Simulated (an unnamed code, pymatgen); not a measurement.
**RuS: diffraction from a script**

Aim: the powder lines of RuS, from the structure by a short script. The structure is made up (other elements in a known structure type) and was relaxed with DFT (r2SCAN) in that symmetry; it need not be stable.

Library: pymatgen 2026.9.24; kinematic powder X-ray diffraction, neutral independent atoms without anomalous dispersion, Lorentz-polarisation factor of an unpolarised beam without monochromator. For the neutron runs: kinematic powder neutron diffraction, constant wavelength, bound coherent scattering lengths of natural elements, Lorentz factor 1/(sin² θ cos θ), nuclear scattering alone.

## Run 1: Mo Kα (mean) X-rays, λ = 0.71073 Å

Contents of sample.cif:

```cif
data_sample
_cell_length_a 6.10886
_cell_length_b 6.10886
_cell_length_c 2.91117
_cell_angle_alpha 90.0000
_cell_angle_beta 90.0000
_cell_angle_gamma 120.0000
_space_group_name_H-M_alt 'P-62m'
_space_group_IT_number 189
loop_
_space_group_symop_operation_xyz
  'x,y,z'
  '-x+y,-x,-z'
  '-y,x-y,z'
  'x,y,-z'
  '-x+y,-x,z'
  '-y,x-y,-z'
  'y,x,z'
  '-x,-x+y,-z'
  'x-y,-y,z'
  'y,x,-z'
  '-x,-x+y,z'
  'x-y,-y,-z'
loop_
_atom_site_label
_atom_site_type_symbol
_atom_site_fract_x
_atom_site_fract_y
_atom_site_fract_z
_atom_site_occupancy
  Ru1 Ru 0.000000 0.000000 0.000000 1
  Ru2 Ru 0.333333 0.666667 0.500000 1
  S1 S 0.000000 0.35992 0.000000 1
```

File run.py:

```python
from pymatgen.analysis.diffraction.xrd import XRDCalculator
from pymatgen.core import Structure

s = Structure.from_file("sample.cif")
print(s.composition.formula, "|", len(s), "sites | density %.3f g/cm^3" % s.density)
calc = XRDCalculator(wavelength="MoKa")
pat = calc.get_pattern(s, two_theta_range=(1, 35))
print("2theta      d       I   hkl x multiplicity")
for tt, d, i, hkls in zip(pat.x, pat.d_hkls, pat.y, pat.hkls):
    if i >= 1:
        print("%7.3f %7.4f %7.2f  " % (tt, d, i) + " ".join("(" + " ".join(map(str, h["hkl"])) + ")x%d" % h["multiplicity"] for h in hkls))
```

```console
$ python run.py
```

```text
Ru3 S3 | 6 sites | density 7.049 g/cm^3
2theta      d       I   hkl x multiplicity
 13.362  3.0544  100.00  (2 -1 -1 0)x6
 16.018  2.5505   64.94  (1 0 -1 1)x12
 19.417  2.1073   28.65  (2 -1 -1 1)x12
 20.916  1.9577   41.16  (2 0 -2 1)x12
 23.251  1.7635   46.50  (3 0 -3 0)x6
 24.902  1.6482   42.57  (3 -1 -2 1)x24
 26.911  1.5272   14.97  (4 -2 -2 0)x6
 28.262  1.4556    8.90  (0 0 0 2)x2
 30.468  1.3524    6.71  (4 -2 -2 1)x12
 31.381  1.3140   17.98  (2 -1 -1 2)x12
 31.473  1.3103   16.40  (4 -1 -3 1)x24
 34.329  1.2042    5.66  (4 0 -4 1)x12
```

Run time: 1.6 s on 4 threads of AMD EPYC 7R32 (Zen 2) (shared host), peak memory 0.15 GiB.

12 lines are printed; the strongest is 110 at 13.36° (d = 3.054 Å).

## Run 2: neutrons of λ = 1.622 Å

File run.py:

```python
from pymatgen.analysis.diffraction.neutron import NDCalculator
from pymatgen.core import Lattice, Structure

s = Structure.from_spacegroup(
    "P-62m", Lattice.hexagonal(6.10886, 2.91117),
    ["Ru", "Ru", "S"],
    [[0, 0, 0],
     [1/3, 2/3, 0.5],
     [0, 0.35992, 0]], tol=1e-3)
print(s.composition.formula, "|", len(s), "sites | density %.3f g/cm^3" % s.density)
calc = NDCalculator(wavelength=1.622)
pat = calc.get_pattern(s, two_theta_range=(10, 85))
from math import pi
print("  2theta        Q        d        I  hkl")
for tt, d, i, hkls in zip(pat.x, pat.d_hkls, pat.y, pat.hkls):
    if i >= 0.5:
        print(f"{tt:8.3f} {2 * pi / d:8.4f} {d:8.4f} {i:8.2f}  " + " ".join("(" + " ".join(map(str, h["hkl"])) + ")x%d" % h["multiplicity"] for h in hkls))
```

```console
$ python run.py
```

```text
Ru3 S3 | 6 sites | density 7.049 g/cm^3
  2theta        Q        d        I  hkl
  17.636   1.1877   5.2904     0.53  (1 0 -1 0)x6
  30.795   2.0571   3.0544   100.00  (2 -1 -1 0)x6
  35.708   2.3753   2.6452     0.71  (2 0 -2 0)x6
  37.081   2.4635   2.5505    73.96  (1 0 -1 1)x12
  45.268   2.9816   2.1073    52.03  (2 -1 -1 1)x12
  47.855   3.1422   1.9996     1.04  (3 -1 -2 0)x12
  48.945   3.2094   1.9577    64.54  (2 0 -2 1)x12
  54.760   3.5630   1.7635    89.59  (3 0 -3 0)x6
  58.950   3.8121   1.6482    78.48  (3 -1 -2 1)x24
  64.150   4.1141   1.5272    29.10  (4 -2 -2 0)x6
  67.107   4.2821   1.4673     1.60  (4 -1 -3 0)x12
  67.720   4.3166   1.4556    22.82  (0 0 0 2)x2
  73.692   4.6459   1.3524    22.31  (4 -2 -2 1)x12
  76.223   4.7817   1.3140    45.35  (2 -1 -1 2)x12
  76.479   4.7953   1.3103    40.79  (4 -1 -3 1)x24
  83.857   5.1769   1.2137     1.17  (5 -2 -3 0)x12
  84.675   5.2179   1.2042    16.18  (4 0 -4 1)x12
```

Run time: 1.6 s on 4 threads of AMD EPYC 7R32 (Zen 2) (shared host), peak memory 0.15 GiB.

17 lines are printed; the strongest is 110 at 30.80° (d = 3.054 Å).

## Run 3: Mo Kα (mean) X-rays, λ = 0.71073 Å

File run.py:

```python
from pymatgen.analysis.diffraction.xrd import XRDCalculator
from pymatgen.io.cif import CifParser

s = CifParser("sample.cif", occupancy_tolerance=1.01).parse_structures(primitive=False)[0]
print(s.composition.formula, "|", len(s), "sites | density %.3f g/cm^3" % s.density)
calc = XRDCalculator(wavelength="MoKa", debye_waller_factors={"Ru": 0.56, "S": 0.71})
pat = calc.get_pattern(s, two_theta_range=(0, 30))
rows = sorted(zip(pat.y, pat.x, pat.d_hkls, pat.hkls), key=lambda r: -r[0])[:25]
print("the strongest lines\n     I   2theta       d  hkl")
for i, tt, d, hkls in rows:
    print("%6.1f %8.3f %7.4f  " % (i, tt, d) + " ".join("(" + " ".join(map(str, h["hkl"])) + ")x%d" % h["multiplicity"] for h in hkls))
```

```console
$ python run.py
```

```text
Ru3 S3 | 6 sites | density 7.049 g/cm^3
the strongest lines
     I   2theta       d  hkl
 100.0   13.362  3.0544  (2 -1 -1 0)x6
  64.1   16.018  2.5505  (1 0 -1 1)x12
  43.5   23.251  1.7635  (3 0 -3 0)x6
  39.5   24.902  1.6482  (3 -1 -2 1)x24
  39.3   20.916  1.9577  (2 0 -2 1)x12
  27.5   19.417  2.1073  (2 -1 -1 1)x12
  13.7   26.911  1.5272  (4 -2 -2 0)x6
   8.0   28.262  1.4556  (0 0 0 2)x2
   0.5    7.703  5.2904  (1 0 -1 0)x6
   0.4   20.474  1.9996  (3 -1 -2 0)x12
   0.4   15.441  2.6452  (2 0 -2 0)x6
   0.4   28.032  1.4673  (4 -1 -3 0)x12
   0.1   27.254  1.5083  (3 0 -3 1)x12
   0.0   29.335  1.4034  (1 0 -1 2)x12
   0.0   14.023  2.9112  (0 0 0 1)x2
```

Time and hardware: 1.4 s on 4 threads of AMD EPYC 7R32 (Zen 2), on a shared host, peak memory 0.18 GiB.

15 lines are printed; the strongest is 110 at 13.36° (d = 3.054 Å).

**Reading.** The cell of run 1 is hexagonal, P-62m. In the true structure no condition holds for general hkl: the lattice is primitive. The space group sets no further condition on zones or rows. Absences alone leave P3, P-3, P312, P321, P3m1, P31m, P-31m, P-3m1, P6, P-6, P6/m, P622, P6mm, P-6m2, P-62m and P6/mmm; intensities must choose among them. The listed lines don't settle it: they also obey conditions that the true group lacks (for one, 00l: l=2n), since the lines that break them are weak, overlapped or out of range. Groups such as P6_3, P6_3/m and P6_322, each with conditions of its own, can't be excluded from this list. pymatgen writes hexagonal indices with four numbers and prints one member of each family of equal d, which need not be the member that the centring allows; its multiplicities count absent members too.

[Logs are printed without paths, hosts, clocks, repeated set-up lines and the standing remarks that a program may print on its own settings, such as how far it seeks lower states.]

[A formula made up here can match a known compound.]
